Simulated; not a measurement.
## Pb: optical spectrum from first principles

What colour and refractive index does Pb have at this level of theory?

Method: DFT, PBE, plane-wave PAW, default files, scalar-relativistic, independent-particle optical response without local fields.

## (1) Starting point

It takes space group Fm-3m (No. 225, cubic). The conventional cell has a = 4.950 Å, b = 4.950 Å, c = 4.950 Å, α = 90.00°, β = 90.00°, γ = 90.00°. Nearest to Pb lie 12 Pb at 3.50 Å.

## (2) Ground state and bands

The self-consistent density comes first; it also tells whether there is a gap, which decides the occupations and the need for a Drude term.

This step: DFT, PBE, plane-wave PAW, default files, scalar-relativistic, ground state.

input.yaml reads:

```yaml
crystal:
  lattice:
    - [0.0, 2.47502, 2.47502]
    - [2.47502, 0.0, 2.47502]
    - [2.47502, 2.47502, 0.0]
  atoms:
    - { symbol: Pb, position: [0.0, 0.0, 0.0] }
kpoints:
  mp_grid: { grid: [8, 8, 8] }
  band_path:
    path:
      - [[0.0, 0.0, 0.0], [0.5, 0.0, 0.5], [0.5, 0.25, 0.75], [0.375, 0.375, 0.75], [0.0, 0.0, 0.0], [0.5, 0.5, 0.5], [0.625, 0.25, 0.625], [0.5, 0.25, 0.75], [0.5, 0.5, 0.5], [0.375, 0.375, 0.75]]
      - [[0.625, 0.25, 0.625], [0.5, 0.0, 0.5]]
    npoints: 6
scf:
  occupations: { method: fermi_dirac, width: 0.05 }
  n_extra_bands: 6
hamiltonian:
  xc: pbe
  pseudopotentials: { kind: paw }
output:
  forces: true
  stress: true
  populations: true
  write_bands: true
  write_density: true
  write_potential: true
  elf: true
  volumetric_format: npy
```

Run with:

```bash
> dft run input.yaml --threads 4 --pin off --max-ram 8192MiB --backend cpu --events-out ev --progress --plain --runs-dir out
```

Numbers of over 12 decimals in the logs are rounded to 6 here.

The program printed:

```text
scf.n_extra_bands = 6 over 7 filled bands (N_el = 14.0): the run solves 13 bands
Engine: dft, aarch64-unknown-linux-gnu
Pseudopotentials: kind: paw
Pseudopotential: Pb, paw, valence charge 14, recommended cutoff 420 eV (normal), Pb.paw
Functional definition: PBE
  parameter kappa = 0.804
  parameter beta = 0.066725
  exchange = pbe_x(kappa = kappa, mu = beta*pi^2/3)
  correlation = pbe_c(beta = beta)
Crystal: 1 atoms, lattice volume = 30.323 Å³
Basis set: ecut = 420 eV, 609 PW (Γ), exchange–correlation on 48×48×48 points (8 copies of the dense FFT grid, shifted against one another)
Bands: 13, of which v1, the nominal top of the filled ones, is band 7 counted from 1 (6 counted from 0)
Symmetry: 48 space group operations
Space group: Fm-3m (ITA 225), of the structure as read, at distance tolerance 3.1e-5 Å
k-points: 29 of 512
Non-local potential: Pb, projectors of the file, l = 0: 2, l = 1: 2, l = 2: 2, l = 3: 2
PAW form: soft (Blöchl's): semilocal exchange-correlation on the pseudo side does not see the compensation charge
PAW one-centre angular grid: Pb, 590 points (default); XC on 64 Gauss nodes
Initial density: superposition of atomic densities (neutral atoms: chi_scale 0, normalization atom), corrected by the library's trained network
Initial wavefunctions: pseudopotential atomic-orbital guess
Functional: x = pbe(κ = 0.804, μ = 0.219515), c = pbe(β = 0.066725)
SCF iter   1: F=—  HF=-11906.418789 eV  |F-HF|=—  |Δ(HF+E_count)|=         —  Δρ=8.44e-4  dr2=1.37e-4  ethr=1.77e-3  ⟨swp⟩=6.1  Hψ=2414  notcnv=0  defer=4
preconditioner: auto → none  [insulator: Δε(μ)=0.270 eV  Ē_g=22.629 eV  σ=0.050 eV  W_gap=0.87  n_scr=8 (ndim 8)  ℏωp=25.2 eV  f_vac=0.000  D(μ)=0.25/eV (n_scr^D=0)  ε∞_Penn≈2.2]
SCF iter   2: F=—  HF=-11906.418455 eV  |F-HF|=—  |Δ(HF+E_count)|=   3.34e-4  Δρ=5.25e-4  dr2=4.26e-5  ethr=9.77e-7  ⟨swp⟩=2.1  Hψ=838  notcnv=0  defer=10
SCF iter   3: F=—  HF=-11906.418459 eV  |F-HF|=—  |Δ(HF+E_count)|=   4.13e-6  Δρ=1.30e-4  dr2=2.81e-6  ethr=3.05e-7  ⟨swp⟩=2.7  Hψ=576  notcnv=0  defer=10
SCF iter   4: F=—  HF=-11906.418462 eV  |F-HF|=—  |Δ(HF+E_count)|=   2.50e-6  Δρ=2.52e-5  dr2=2.15e-7  ethr=2.01e-8  ⟨swp⟩=2.0  Hψ=375  notcnv=0  defer=10
iter 5 did not close the SCF: its close was put off for the readings that it lacked (scf_convergence_deferred on its scf_iter line)
SCF iter   5: F=-11906.418462 eV  HF=-11906.418462 eV  |F-HF|=2.33e-9  |Δ(HF+E_count)|=   1.28e-8  Δρ=3.18e-6  dr2=3.13e-9  ethr=1.53e-9  ⟨swp⟩=2.0  Hψ=530  notcnv=0  defer=10
SCF iter   6: F=-11906.418462 eV  HF=-11906.418462 eV  |F-HF|=1.13e-10  |Δ(HF+E_count)|=  6.73e-11  Δρ=4.92e-7  dr2=1.09e-10  ethr=2.24e-11  ⟨swp⟩=8.3  Hψ=2238  notcnv=0
SCF 1 converged in 6 iterations: F = -11906.418462 eV  dr2 = 1.09e-10
  greatest PAW one-centre occupation: 0.978 electrons in one spin orbital (limit 2), on the Pb atom at site 0 (counted from 0), in its partial waves of l = 2
NSCF: frozen V_eff on 62 k-points
SCF converged after 6 iterations
Free energy (F): -11906.418462 eV
Harris-Foulkes:  -11906.418462 eV  (|F-HF|=1.13e-10)
Internal energy: -11906.415876 eV  (E = F + TS)
E sigma→0 (E₀):  -11906.417169 eV
Entropy (-TS):   -0.002586 eV (-2.586 meV/atom)
Fermi energy:    10.933506 eV
--- Per-component energies (eV) ---
  E_band       = -36.673632
  E_kinetic    = 289.131996
  E_local      = -1015.170087  (includes V_loc(G=0)·N_el)
  E_nonlocal   = 349.521469
  E_hartree    = 403.551982
  E_xc         = -220.964293
  E_vxc        = -132.733423  (∫ρ·V_xc dr)
  E_paw        = -10405.427239  (= ΣΔE_a)
  E_vpaw       = -334.527232  (= ΣTr[D̂ρ^β])
  E_aug_tail   = 0.000051  (compensation charges beyond the density's cutoff)
  E_ewald      = -1307.059754
  E_smearing   = -0.002586  (= −TS)
  E_closure    = -0.000000  (closes the sum)
  Σ components = -11906.418462   (vs F -11906.418462, Δ=0.00e0)
--- Forces (eV/Å), atoms counted from 1 ---
  atom   1  Pb    -0.00000000     0.00000000    -0.00000000
  max |Σ_I F_I| component: 1.85e-31 eV/Å
--- Stress (GPa, compression-positive) ---
        2.603655       0.000000       0.000000
        0.000000       2.603655      -0.000000
        0.000000      -0.000000       2.603655
  P = ⅓ Tr σ = 2.6037 GPa (26.037 kbar)
--- Band table (eV; the first three rows and the last of 29) ---
  k-point 0: bands = [... 3 lower, -5.9672, -5.9672, -0.7790, 18.3885, 18.3885, 18.3885, 20.7181, 22.3152, ... 2 higher]
  k-point 1: bands = [... 3 lower, -5.9666, -5.9666, -0.4777, 15.5865, 18.0398, 18.0398, 20.2772, 23.4464, ... 2 higher]
  k-point 2: bands = [... 3 lower, -5.9316, -5.9316, 0.4209, 11.7248, 17.3500, 17.3500, 19.9423, 22.4548, ... 2 higher]
  k-point 28: bands = [... 3 lower, -5.9203, -5.7980, 4.3743, 9.5941, 9.5941, 11.2327, 21.8278, 23.1231, ... 2 higher]
--- Löwdin populations: 1 site ---
  site symbol       q [e]
     0     Pb     13.9608
  spilling = 0.002801 (of n_electrons = 14.000000)
```

Run time: 0.56 s. Hardware: 4 threads of Arm Neoverse V1, shared host; peak memory 0.28 GiB.

The column dr2 measures how far the density is from self-consistency, as an energy; F and HF (Harris–Foulkes) agree once it is small.

This step gave:

```
free energy         : -11906.4185 eV
Fermi energy        : 10.93 eV
electrons           : 14
symmetry operations : 48
pressure            : 2.604 GPa
volume              : 30.32 Å³
gap on the path     : 0 eV
```

There are states at the Fermi level within the smearing, so the occupations stay smeared and the carriers get a Drude term. The cell is left with a pressure of 2.6 GPa, as it stands unrelaxed at this level.

Electronic bands along the path, in eV, zero at the Fermi level; # counts the bands kept:

```
    point      #1     #2     #3    #4     #5     #6
        Γ  -11.71   7.46   7.46  7.46   9.79  11.38
  halfway  -10.11   2.30   4.00  4.00   7.62   7.70
        X   -6.67  -3.24   2.08  2.08   5.41   6.68
  halfway   -6.61  -2.74   0.67  0.99   7.62   8.62
        W   -6.56  -1.34  -1.34  0.30  10.89  12.19
  halfway   -6.67  -2.02  -1.08  1.50   8.47  11.52
        K   -6.75  -2.25  -1.19  3.01   6.50  11.38
  halfway   -9.93   0.66   2.35  6.75   9.59  11.27
        Γ  -11.71   7.46   7.46  7.46   9.79  11.38
  halfway  -10.51   0.79   6.42  6.42   9.01  11.52
        L   -8.08  -4.17   5.62  5.62   9.26   9.50
  halfway   -7.64  -3.48   1.86  4.42   7.57  12.49
        U   -6.75  -2.25  -1.19  3.01   6.50  11.38
  halfway   -6.67  -2.02  -1.08  1.50   8.47  11.52
        W   -6.56  -1.34  -1.34  0.30  10.89  12.19
  halfway   -7.50  -3.25   1.44  3.32   8.79  11.00
        L   -8.08  -4.17   5.62  5.62   9.26   9.50
  halfway   -7.64  -3.48   1.86  4.42   7.57  12.49
        K   -6.75  -2.25  -1.19  3.01   6.50  11.38
jump to U   -6.75  -2.25  -1.19  3.01   6.50  11.38
  halfway   -6.65  -2.99   0.62  2.32   6.00   8.14
        X   -6.67  -3.24   2.08  2.08   5.41   6.68
```

The electronic bands as a text plot (rows in eV, shown from -8.0 to 8.0 only):

```
    7.7 |*   *     *           ****         *   *          *
    7.0 | *   *****     * *  **    ***       **             *   *
    6.3 | *   **   *     *      **    *        *             ***
    5.7 |       ***        **   ** *   ****            ***      *
    5.0 |  **                             **           * **
    4.3 |  ***            *    *            *         *    *
    3.7 |                           **     * **           * *
    3.0 |     **        **     *               *     **      **
    2.3 |    *  **           **                 *   *          **
    1.7 |         **   *                    *        *     *    *
    1.0 |                             *          * *
    0.3 |     **    ***    ****              *    * *       *  *
   -0.3 |           *
   -1.0 |            ********                 **** *         **
   -1.7 |            **   *            *         ***
   -2.3 |       *   *  ***                    ***   *        **
   -3.0 |        ***                         *       *      *  **
   -3.7 |                               *  **         *   **
   -4.3 |                                **            ***
   -5.0 |
   -5.7 |
   -6.3 |        ******                          **            **
   -7.0 |              ***                   ****  **       ***
   -7.7 |       *         *                **        **   **
         Γ       X    W  K        Γ      L     U  W     L   K|U X
```

Valence density in the ac plane of the conventional cell at fractional y = 0.000, with atoms of Pb within 0.2 Å of it. It is the smooth field of the valence electrons, not physical close to the nuclei.

Ten even steps from '0' (0.05 × 1e0 e/Å³) to '9' (9.00 × 1e0 e/Å³), each cell a mean:
```
84100000000026
32000000000012
00000000000000
00000000000000
00000011100000
00000245310000
00000389510000
00000268410000
00000123200000
00000000000000
00000000000000
11000000000001
53100000000024
95100000000038
```

Electrostatic potential energy in the ac plane of the conventional cell at fractional y = 0.000, with atoms of Pb within 0.2 Å of it. With pseudopotentials it is smooth inside the atoms' cores, unlike the true potential.

Ten even steps from '0' (-30 eV) to '9' (14 eV), each cell a mean:
```
20179999998401
00589999999720
46899999999874
88999877889998
99998511378999
99986000038999
99984023017999
99984012017999
99997200058999
99998744689999
78899988899987
13789999999851
00389999998600
30179999998402
```

(Continued in part 2 of 2.)

[Logs are printed without paths, hosts, clocks, repeated set-up lines and the standing remarks that a program may print on its own settings, such as how far it seeks lower states.]

[Hosts, paths, dates, database ids (printed as entryN), source tags and the programs' standing remarks are cut or masked in the printed files.]
